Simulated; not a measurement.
# GaP (F-43m): how G0W0 depends on its starting point

Aim: G0W0 for GaP (F-43m) on several starting functionals, at one mesh, band count and screening cutoff.

Method: G0W0 on several functionals, plane waves, PAW.

In doubt: masses and optical values from hybrid runs of this build are listed as unsure (step 5), which bears on the screening that GW takes from such a start.

## Step 1: Starting point

Symmetry: F-43m, No. 216, cubic system. Conventional cell: a = 5.451 Å, b = 5.451 Å, c = 5.451 Å, α = 90.00°, β = 90.00°, γ = 90.00°. Ga has 4 P at 2.36 Å nearest. Nearest to P lie 4 Ga at 2.36 Å. Farther neighbours are not listed.

The cell and positions come from the Crystallography Open Database and are kept as given unless a step says otherwise.

## Step 2: G0W0 on LDA

Now the one-shot GW correction: screening in the RPA, then the self-energy of the levels asked for. This step takes PAW set soft_1 files.

This step: G0W0 on LDA, plane waves, PAW; PAW set soft_1.

input.yaml

```yaml
crystal:
  lattice:
    - [0.0, 2.72525, 2.72525]
    - [2.72525, 0.0, 2.72525]
    - [2.72525, 2.72525, 0.0]
  atoms:
    - { symbol: Ga, position: [0.0, 0.0, 0.0] }
    - { symbol: P, position: [0.25, 0.25, 0.25] }
kpoints:
  mp_grid: { grid: [6, 6, 6] }
hamiltonian:
  xc: lda
  pseudopotentials: { kind: paw, paw: { folder: soft_1 }, xc_functional: pbe }
scf:
  occupations: { method: fixed }
gw:
  n_empty_bands: 91
  ecut_chi: 100
  qp_bands: [v2, c2]
  qp_kpoints: band_edges
  screening: { model: contour_deformation }
```

On the command line:

```
dft run input.yaml --threads 3 --pin off --max-ram 92160MiB --backend cuda --events-out ev --progress --plain --runs-dir out --devices 1 --max-vram 13GiB
```

Numbers of over 12 decimals in the logs are rounded to 6 here.

Output:

```text
GPUs: using 1 of 1 available (devices: 1).
Engine: dft, x86_64-unknown-linux-gnu
Pseudopotentials: kind: paw
Pseudopotential: Ga, paw, valence charge 13, recommended cutoff 420 eV (normal), soft_1/Ga.paw
Pseudopotential: P, paw, valence charge 5, recommended cutoff 420 eV (normal), soft_1/P.paw
Functional definition: SPW92
  exchange = slater_x
  correlation = pw_c
device memory: the entry about to start is reckoned to put 0.4 GiB on a device that reports 55.1 GiB free (of which the cap on the GPU budget leaves the run 13.0 GiB)
GPU FFT provider: cuFFT
GPU libraries: cuBLAS 13.8.2, cuFFT 12.4.0, cuSOLVER 12.3.4
Crystal: 2 atoms, lattice volume = 40.481 Å³
Basis set: ecut = 420 eV, 749 PW (Γ)
Bands: 13, of which v1, the nominal top of the filled ones, is band 9 counted from 1 (8 counted from 0)
Symmetry: 24 space group operations
Space group: F-43m (ITA 216), of the structure as read, at distance tolerance 3.4e-5 Å
k-points: 16 of 216 (time reversal used)
Non-local potential: Ga, projectors of the file, l = 0: 2, l = 1: 2, l = 2: 3, l = 3: 1
Non-local potential: P, projectors of the file, l = 0: 2, l = 1: 2, l = 2: 1
PAW form: soft (Blöchl's): semilocal exchange-correlation on the pseudo side does not see the compensation charge
PAW frozen core: Ga, regenerated for the run's functional, and the local potential with it (the file was generated under x = pbe(κ = 0.804, μ = 0.219515), c = pbe(β = 0.066725))
PAW frozen core: P, regenerated for the run's functional, and the local potential with it (the file was generated under x = pbe(κ = 0.804, μ = 0.219515), c = pbe(β = 0.066725))
PAW one-centre angular grid: Ga, 590 points (default); XC on 64 Gauss nodes
PAW one-centre angular grid: P, 110 points (default); XC on 64 Gauss nodes
Initial density: superposition of atomic densities (chi_scale 0.1, normalization cell, long waves kept (reshape's long-wave potential 0.00 eV rms))
Initial wavefunctions: pseudopotential atomic-orbital guess
GPU buffer pool allocated for 19683 grid points (all kernels)
GPU transforms: local potential and band sums: pruned to the plane-wave sphere, on 25×25×25
Functional: x = slater, c = lda
SCF iter   1: F=—  HF=-4433.931343 eV  |F-HF|=—  |Δ(HF+E_count)|=         —  Δρ=4.38e-2  dr2=6.48e-1  ethr=3.10e-3  ⟨swp⟩=5.0  Hψ=1128  notcnv=0  defer=26
preconditioner: auto → none  [insulator: Δε(μ)=1.791 eV  Ē_g=15.371 eV  n_scr=14 (ndim 8)  ℏωp=24.8 eV  f_vac=0.000  ε∞_Penn≈3.6]
SCF iter   2: F=—  HF=-4433.761455 eV  |F-HF|=—  |Δ(HF+E_count)|=   1.70e-1  Δρ=2.00e-2  dr2=9.16e-2  ethr=3.10e-3  ⟨swp⟩=2.0  Hψ=386  notcnv=0  defer=26
SCF iter   3: F=—  HF=-4433.747563 eV  |F-HF|=—  |Δ(HF+E_count)|=   1.39e-2  Δρ=5.12e-3  dr2=1.08e-2  ethr=5.09e-4  ⟨swp⟩=3.1  Hψ=388  notcnv=0  defer=27
SCF iter   4: F=—  HF=-4433.743371 eV  |F-HF|=—  |Δ(HF+E_count)|=   4.19e-3  Δρ=2.19e-3  dr2=6.82e-4  ethr=6.01e-5  ⟨swp⟩=2.9  Hψ=417  notcnv=0  defer=27
SCF iter   5: F=—  HF=-4433.743060 eV  |F-HF|=—  |Δ(HF+E_count)|=   3.11e-4  Δρ=5.12e-4  dr2=4.25e-5  ethr=3.79e-6  ⟨swp⟩=2.1  Hψ=390  notcnv=0  defer=27
SCF iter   6: F=—  HF=-4433.743058 eV  |F-HF|=—  |Δ(HF+E_count)|=   1.78e-6  Δρ=2.74e-5  dr2=2.15e-7  ethr=2.36e-7  ⟨swp⟩=2.3  Hψ=260  notcnv=0  defer=15
SCF iter   7: F=-4433.743058 eV  HF=-4433.743058 eV  |F-HF|=3.83e-9  |Δ(HF+E_count)|=   5.93e-8  Δρ=6.01e-6  dr2=8.80e-9  ethr=5.56e-10  ⟨swp⟩=6.0  Hψ=1076  notcnv=0
SCF 1 converged in 7 iterations: F = -4433.743058 eV  dr2 = 8.80e-9
  greatest PAW one-centre occupation: 0.994 electrons in one spin orbital (limit 2), on the Ga atom at site 0 (counted from 0), in its partial waves of l = 2
device memory: the entry about to start is reckoned to put 0.5 GiB on a device that reports 55.1 GiB free (of which the cap on the GPU budget leaves the run 13.0 GiB)
NSCF: frozen V_eff on 16 k-points, pencils in batches of 32, up to order 52
the band table was solved once the SCF had ended and its energy, with any forces and stress, was formed, with the checks that follow a solve (1327 applications of the Hamiltonian). They found nothing against the state; the energy, forces and stress were not computed again (output.eigenvalues in the input reference)
device memory: the entry about to start is reckoned to put 1.7 GiB on a device that reports 54.5 GiB free (of which the cap on the GPU budget leaves the run 13.0 GiB)
NSCF: frozen V_eff on 16 k-points
G₀W₀ screening: q 1/16
[... further progress lines ...]
device memory: the entry about to start is reckoned to put 0.3 GiB on a device that reports 56.5 GiB free (of which the cap on the GPU budget leaves the run 13.0 GiB)
NSCF: frozen V_eff on 1 k-points
device memory: the entry about to start is reckoned to put 0.3 GiB on a device that reports 56.5 GiB free (of which the cap on the GPU budget leaves the run 13.0 GiB)
NSCF: frozen V_eff on 1 k-points
SCF converged after 7 iterations
Free energy (F): -4433.743058 eV
Harris-Foulkes:  -4433.743058 eV  (|F-HF|=3.83e-9)
Internal energy: -4433.743058 eV  (E = F + TS)
E sigma→0 (E₀):  -4433.743058 eV
Fermi energy:    6.834408 eV
--- Per-component energies (eV) ---
  E_band       = -64.616632
  E_kinetic    = 181.096891
  E_local      = -1680.758871  (includes V_loc(G=0)·N_el)
  E_nonlocal   = -57.412195
  E_hartree    = 1014.674350
  E_xc         = -135.394235
  E_vxc        = -117.888578  (∫ρ·V_xc dr)
  E_paw        = -2445.149662  (= ΣΔE_a)
  E_vpaw       = -418.998734  (= ΣTr[D̂ρ^β])
  E_aug_tail   = -0.000224  (compensation charges beyond the density's cutoff)
  E_ewald      = -1312.644944
  E_core_change = 1.845833  (= ΣΔE_core)
  E_smearing   = -0.000000  (= −TS)
  E_closure    = 0.000000  (closes the sum)
  Σ components = -4433.743058   (vs F -4433.743058, Δ=0.00e0)
--- Band table (eV; the first three rows and the last of 16) ---
  k-point 0: bands = [... 5 lower, -5.6851, 6.8344, 6.8344, 6.8344, 8.4404, 10.6165, 10.6165, 10.6165]
  k-point 1: bands = [... 5 lower, -5.3290, 4.3912, 6.4568, 6.4568, 9.0776, 11.1694, 11.1694, 11.7129]
  k-point 2: bands = [... 5 lower, -4.3767, 1.5573, 5.9160, 5.9160, 8.5589, 11.5496, 11.5496, 14.2377]
  k-point 15: bands = [... 5 lower, -2.6127, 0.1313, 3.4142, 3.5206, 10.1776, 10.3585, 14.2491, 14.2728]
--- G₀W₀: contour deformation, 6 samples at zero and on the imaginary axis and 2 off it, 216 q-points, 91 empty bands' worth ---
  eigenvalues of the whole cell's RPA ε∞ on this k-mesh (on a slab, of 1 + 4πα/V) = 13.6078, 13.6078, 13.6078; static W/v taken at q = 0 is 0.073487
  bands read: the sum over 100 bands ends inside a degenerate multiplet in 4 slots, whose members it reads at an even weight; the widest, k=0: bands 99 to 101 (counted from 1) at 2/3 each
  gw.qp_kpoints: band_edges: 9 of 16 stored k-points solved, in 1 pass; an edge of the gap read off the rows below is read off those points alone
    valence top: of the k-points left out ik 8 came nearest to being solved in a further pass, in band 9 (counted from 1, as in the quasiparticle table): it holds the edge there only if its correction is more favourable than any solved in that band by at least 0.519 eV; those differ by 0.091 eV
    conduction bottom: of the k-points left out ik 11 came nearest to being solved in a further pass, in band 10 (counted from 1, as in the quasiparticle table): it holds the edge there only if its correction is more favourable than any solved in that band by at least 0.870 eV; those differ by 0.443 eV
    ik  band        ε_KS         Σx   Σc(E_QP)       V_xc       Z   E_QP_lin       E_QP  E_QP is
     0     8      6.8344   -17.0995     1.2131   -15.6021  0.7636     6.5492     6.5501  root
     0     9      6.8344   -17.0995     1.2131   -15.6021  0.7636     6.5492     6.5501  root
     0    10      8.4404   -10.9358    -4.0785   -15.7287  0.7757     9.1612     9.1547  root
     0    11     10.6165    -7.5305    -4.3734   -12.4108  0.7704    11.1277    11.1235  root
     1     8      6.4568   -16.7769     1.3012   -15.1847  0.7622     6.1648     6.1657  root
     1     9      6.4568   -16.7769     1.3012   -15.1847  0.7622     6.1648     6.1657  root
     1    10      9.0776    -9.5857    -4.1148   -14.3181  0.7747     9.7003     9.6951  root
     1    11     11.1694    -7.6657    -4.5522   -12.7248  0.7626    11.6814    11.6763  root
     2     8      5.9160   -16.5880     1.5123   -14.7625  0.7587     5.6015     5.6027  root
     2     9      5.9160   -16.5880     1.5123   -14.7625  0.7587     5.6015     5.6027  root
     2    10      8.5589    -9.3551    -3.9552   -13.8844  0.7796     9.1371     9.1330  root
     2    11     11.5496    -7.2750    -4.6740   -12.4191  0.7587    12.0241    12.0197  root
     3     8      5.7034   -16.5540     1.6042   -14.6269  0.7570     5.3790     5.3804  root
     3     9      5.7034   -16.5540     1.6042   -14.6269  0.7570     5.3790     5.3804  root
     3    10      8.3310    -9.4700    -3.8852   -13.9180  0.7807     8.8976     8.8938  root
     3    11     11.4550    -7.0578    -4.6218   -12.1230  0.7619    11.9022    11.8984  root
     4     8      5.8162   -16.3349     1.4844   -14.5380  0.7586     5.5025     5.5038  root
     4     9      5.8162   -16.3349     1.4844   -14.5380  0.7586     5.5025     5.5038  root
     4    10      9.4817    -7.9714    -4.1105   -12.5794  0.7766     9.9827     9.9792  root
     4    11     10.4630    -9.4424    -4.3809   -14.3770  0.7641    11.0218    11.0167  root
     6     8      4.2200   -16.0002     1.9772   -13.7027  0.7428     3.8976     3.8996  root
     6     9      5.1904   -16.2707     1.7653   -14.1640  0.7527     4.8473     4.8490  root
     6    10      9.4295    -8.6502    -4.0879   -13.2245  0.7756     9.9193     9.9159  root
     6    11     11.3890    -7.5396    -4.6721   -12.6732  0.7571    11.8549    11.8504  root
[...]
10     8      3.4758   -15.5246     2.3555   -12.7971  0.7288     3.1005     3.1038  root
    10     9      4.4302   -16.0440     2.0650   -13.6114  0.7437     4.0602     4.0626  root
    10    10      8.7408    -7.4753    -3.8930   -11.7295  0.7850     9.1037     9.1020  root
    10    11     10.2432    -7.7049    -4.3384   -12.4630  0.7702    10.6660    10.6629  root
    12     8      4.1235   -15.9730     2.1900   -13.4078  0.7399     3.7452     3.7484  root
    12     9      4.1235   -15.9730     2.1900   -13.4078  0.7399     3.7452     3.7484  root
    12    10      8.3254    -6.9548    -3.7705   -10.9963  0.7905     8.5973     8.5964  root
    12    11      8.5094    -7.9390    -3.8711   -12.2241  0.7830     8.9255     8.9234  root
```

The job ended after 14 s (1 × NVIDIA H100 80GB HBM3 (shared by 6 runs) with 3 threads of AMD EPYC 7R13 (Zen 3), shared host; peak memory 1 GiB; 15 s of CPU time).

The column dr2 measures how far the density is from self-consistency, as an energy; F and HF (Harris–Foulkes) agree once it is small.

This step gave:

* bands summed: 100
* RPA ε∞ on this mesh (eigenvalues): 13.61, 13.61, 13.61
* plane waves in the screening matrix: 89
* q-points in the mesh: 216
* G0W0 gap on the mesh: 2.046 eV
* k of the valence top: 0, 0, 0
* k of the conduction bottom: 0, -0.5, -0.5
* starting gap on the mesh: 1.491 eV
* Z at the valence top: 0.7636
* Z at the conduction bottom: 0.7905
* least direct G0W0 gap on the computed points: 2.605 eV

The gap on the mesh goes from 1.49 eV to 2.05 eV, a correction of +0.56 eV. Between the two edge states, bare exchange in place of the xc potential would open the gap by 5.54 eV, and correlation takes back 4.98 eV.

## Step 3: G0W0 on PBE

The same correction from a different start measures what one shot leaves open.

This step: G0W0 on PBE, plane waves, PAW; PAW set soft_1.

input.yaml, as its differences from that of step 2:

```diff
@@ -11,4 +11,4 @@
 hamiltonian:
-  xc: lda
-  pseudopotentials: { kind: paw, paw: { folder: soft_1 }, xc_functional: pbe }
+  xc: pbe
+  pseudopotentials: { kind: paw, paw: { folder: soft_1 } }
 scf:
```

Output:

```text
GPUs: using 1 of 1 available (devices: 1).
[...]
GPU FFT provider: cuFFT
GPU libraries: cuBLAS 13.8.2, cuFFT 12.4.0, cuSOLVER 12.3.4
Crystal: 2 atoms, lattice volume = 40.481 Å³
Basis set: ecut = 420 eV, 749 PW (Γ)
Bands: 13, of which v1, the nominal top of the filled ones, is band 9 counted from 1 (8 counted from 0)
Symmetry: 24 space group operations
[...]
k-points: 16 of 216 (time reversal used)
[...]
GPU buffer pool allocated for 19683 grid points (all kernels)
[...]
SCF iter   1: F=—  HF=-4539.690141 eV  |F-HF|=—  |Δ(HF+E_count)|=         —  Δρ=4.67e-2  dr2=7.13e-1  ethr=3.10e-3  ⟨swp⟩=5.0  Hψ=1128  notcnv=0  defer=26
[...]
SCF iter   7: F=-4539.539208 eV  HF=-4539.539208 eV  |F-HF|=1.69e-8  |Δ(HF+E_count)|=   1.19e-7  Δρ=5.34e-6  dr2=9.94e-9  ethr=5.56e-10  ⟨swp⟩=6.0  Hψ=1136  notcnv=0
SCF 1 converged in 7 iterations: F = -4539.539208 eV  dr2 = 9.94e-9
[...]
NSCF: frozen V_eff on 16 k-points, pencils in batches of 32, up to order 52
[...]
NSCF: frozen V_eff on 16 k-points
G₀W₀ screening: q 1/16
[... further progress lines ...]
[...]
SCF converged after 7 iterations
Free energy (F): -4539.539208 eV
[...]
Internal energy: -4539.539208 eV  (E = F + TS)
E sigma→0 (E₀):  -4539.539208 eV
Fermi energy:    7.078763 eV
[...]
--- Band table (eV; the first three rows and the last of 16) ---
  k-point 0: bands = [... 5 lower, -5.4139, 7.0788, 7.0788, 7.0788, 8.9069, 10.9607, 10.9607, 10.9607]
  k-point 1: bands = [... 5 lower, -5.0574, 4.6919, 6.7076, 6.7076, 9.4924, 11.5091, 11.5091, 12.1044]
  k-point 2: bands = [... 5 lower, -4.1096, 1.8715, 6.1714, 6.1714, 8.9772, 11.8859, 11.8859, 14.6761]
  k-point 15: bands = [... 5 lower, -2.3773, 0.4726, 3.7027, 3.8151, 10.5542, 10.7246, 14.6266, 14.6495]
[...]
0     8      7.0788   -17.1492     1.2994   -15.4018  0.7659     6.6287     6.6308  root
     0     9      7.0788   -17.1492     1.2994   -15.4018  0.7659     6.6287     6.6308  root
     0    10      8.9069   -10.7786    -4.0361   -15.2416  0.7784     9.3357     9.3337  root
     0    11     10.9607    -7.4683    -4.2813   -12.0284  0.7732    11.2406    11.2395  root
     1     8      6.7076   -16.8314     1.3878   -14.9800  0.7645     6.2416     6.2440  root
     1     9      6.7076   -16.8314     1.3878   -14.9800  0.7645     6.2416     6.2440  root
     1    10      9.4924    -9.4843    -4.0573   -13.9014  0.7773     9.8537     9.8521  root
     1    11     11.5091    -7.5971    -4.4551   -12.3422  0.7660    11.8006    11.7993  root
[...]
12     8      4.3940   -16.0083     2.2687   -13.1681  0.7422     3.8162     3.8226  root
    12     9      4.3940   -16.0083     2.2687   -13.1681  0.7422     3.8162     3.8226  root
    12    10      8.7295    -6.9039    -3.6981   -10.5911  0.7928     8.7185     8.7185  root
    12    11      8.9004    -7.9337    -3.7983   -11.8975  0.7852     9.0662     9.0659  root
```

The job ended after 14 s (1 × NVIDIA H100 80GB HBM3 (shared by 6 runs) with 3 threads; peak memory 1 GiB; 16 s of CPU time).

Numbers from this step:

| Quantity | Value |
| --- | --- |
| bands summed | 100 |
| RPA ε∞ on this mesh (eigenvalues) | 12.16, 12.16, 12.16 |
| plane waves in the screening matrix | 89 |
| q-points in the mesh | 216 |
| G0W0 gap on the mesh | 2.088 eV |
| k of the valence top | 0, 0, 0 |
| k of the conduction bottom | 0, -0.5, -0.5 |
| starting gap on the mesh | 1.651 eV |
| Z at the valence top | 0.7659 |
| Z at the conduction bottom | 0.7928 |
| least direct G0W0 gap on the computed points | 2.703 eV |

Against the run with 6×6×6 mesh, 91 empty bands, screening to 100 eV, PAW set soft_1 files on LDA, the gap moves by +0.04 eV, while the start moved by +0.16 eV.

## Step 4: G0W0 on r2SCAN

This step: G0W0 on r2SCAN, plane waves, PAW; PAW set soft_1.

input.yaml, as its differences from that of step 3:

```diff
@@ -11,3 +11,3 @@
 hamiltonian:
-  xc: pbe
+  xc: r2scan
   pseudopotentials: { kind: paw, paw: { folder: soft_1 } }
```

Output:

```text
GPUs: using 1 of 1 available (devices: 1).
[...]
GPU FFT provider: cuFFT
GPU libraries: cuBLAS 13.8.2, cuFFT 12.4.0, cuSOLVER 12.3.4
Crystal: 2 atoms, lattice volume = 40.481 Å³
Basis set: ecut = 500 eV, 965 PW (Γ), exchange–correlation on 120×120×120 points (64 copies of the dense FFT grid, shifted against one another)
Bands: 13, of which v1, the nominal top of the filled ones, is band 9 counted from 1 (8 counted from 0)
[...]
1    11     11.6354    -7.5392    -4.3408   -12.1789  0.7787    11.9354    11.9342  root
[...]
12     8      4.0843   -16.0487     2.2074   -13.4638  0.7551     3.7047     3.7068  root
    12     9      4.0843   -16.0487     2.2074   -13.4638  0.7551     3.7047     3.7068  root
    12    10      8.7940    -6.8156    -3.6437   -10.4812  0.8035     8.8159     8.8159  root
    12    11      8.9807    -7.8567    -3.7407   -11.7972  0.7966     9.1809     9.1805  root
[key lines of the parts left out:]
SCF converged after 8 iterations
Free energy (F): -4550.477927 eV
Fermi energy:    6.888977 eV
```

The job ended after 16 s (1 × NVIDIA H100 80GB HBM3 (shared by 6 runs) with 3 threads; peak memory 1.1 GiB).

Numbers from this step:

* bands summed: 100
* RPA ε∞ on this mesh (eigenvalues): 10.08, 10.08, 10.08
* plane waves in the screening matrix: 89
* G0W0 gap on the mesh: 2.251 eV
* k of the valence top: 0, 0, 0
* k of the conduction bottom: 0, -0.5, -0.5
* starting gap on the mesh: 1.905 eV
* least direct G0W0 gap on the computed points: 2.953 eV

Against the run with 6×6×6 mesh, 91 empty bands, screening to 100 eV, PAW set soft_1 files on PBE, the gap moves by +0.16 eV, while the start moved by +0.25 eV.

## Step 5: G0W0 on HSE06

This step: G0W0 on HSE06, plane waves, PAW; PAW set soft_1.

input.yaml, as its differences from that of step 4:

```diff
@@ -11,3 +11,3 @@
 hamiltonian:
-  xc: r2scan
+  xc: hse06
   pseudopotentials: { kind: paw, paw: { folder: soft_1 } }
```

Output:

```text
GPUs: using 1 of 1 available (devices: 1).
[...]
davidson cushion auto → on  (no smearing: the cushion is to keep the highest requested band from converging to the state above it; pin scf.eigensolver.cushion to override)
[...]
GPU FFT provider: cuFFT
GPU libraries: cuBLAS 13.8.2, cuFFT 12.4.0, cuSOLVER 12.3.4
Crystal: 2 atoms, lattice volume = 40.481 Å³
Basis set: ecut = 420 eV, 749 PW (Γ)
[...]
1    10      9.9687    -9.0536    -3.9548   -13.1391  0.8012    10.0995    10.0993  root
     1    11     11.9935    -7.3665    -4.2387   -11.6676  0.7917    12.0559    12.0559  root
[...]
12     8      3.7103   -15.9944     2.0724   -13.7759  0.7705     3.5639     3.5642  root
    12     9      3.7103   -15.9944     2.0724   -13.7759  0.7705     3.5639     3.5642  root
    12    10      8.9264    -6.5808    -3.5993   -10.1103  0.8146     8.8567     8.8566  root
    12    11      9.2031    -7.5552    -3.6900   -11.2906  0.8089     9.2485     9.2485  root
[key lines of the parts left out:]
Free energy (F): -4540.603206 eV
Fermi energy:    6.636595 eV
```

Elapsed: 29 s, on 1 × NVIDIA H100 80GB HBM3 (shared by 6 runs) with 3 threads; peak memory 1.3 GiB; 33 s of CPU time.

This step gave:

| Quantity | Value |
| --- | --- |
| bands summed | 100 |
| RPA ε∞ on this mesh (eigenvalues) | 8.509, 8.509, 8.509 |
| plane waves in the screening matrix | 89 |
| G0W0 gap on the mesh | 2.384 eV |
| k of the valence top | 0, 0, 0 |
| k of the conduction bottom | 0, -0.5, -0.5 |
| starting gap on the mesh | 2.290 eV |
| least direct G0W0 gap on the computed points | 3.125 eV |

Against the run with 6×6×6 mesh, 91 empty bands, screening to 100 eV, PAW set soft_1 files on r2SCAN, the gap moves by +0.13 eV, while the start moved by +0.38 eV.

[end of part 1 of 2]

[Paths, hosts, dates, memory and timing lines, banners, echoed tables and standing remarks are left out of the program output.]

[Logs are printed without paths, hosts, clocks, repeated set-up lines and the standing remarks that a program may print on its own settings, such as how far it seeks lower states.]

[Runs of the session that timed out or met a known fault of the program may be left out.]

[Cells called generated may have been cut or substituted from an entry of the Crystallography Open Database or the Materials Project.]

[Hosts, paths, dates, database ids (printed as entryN), source tags and the programs' standing remarks are cut or masked in the printed files.]
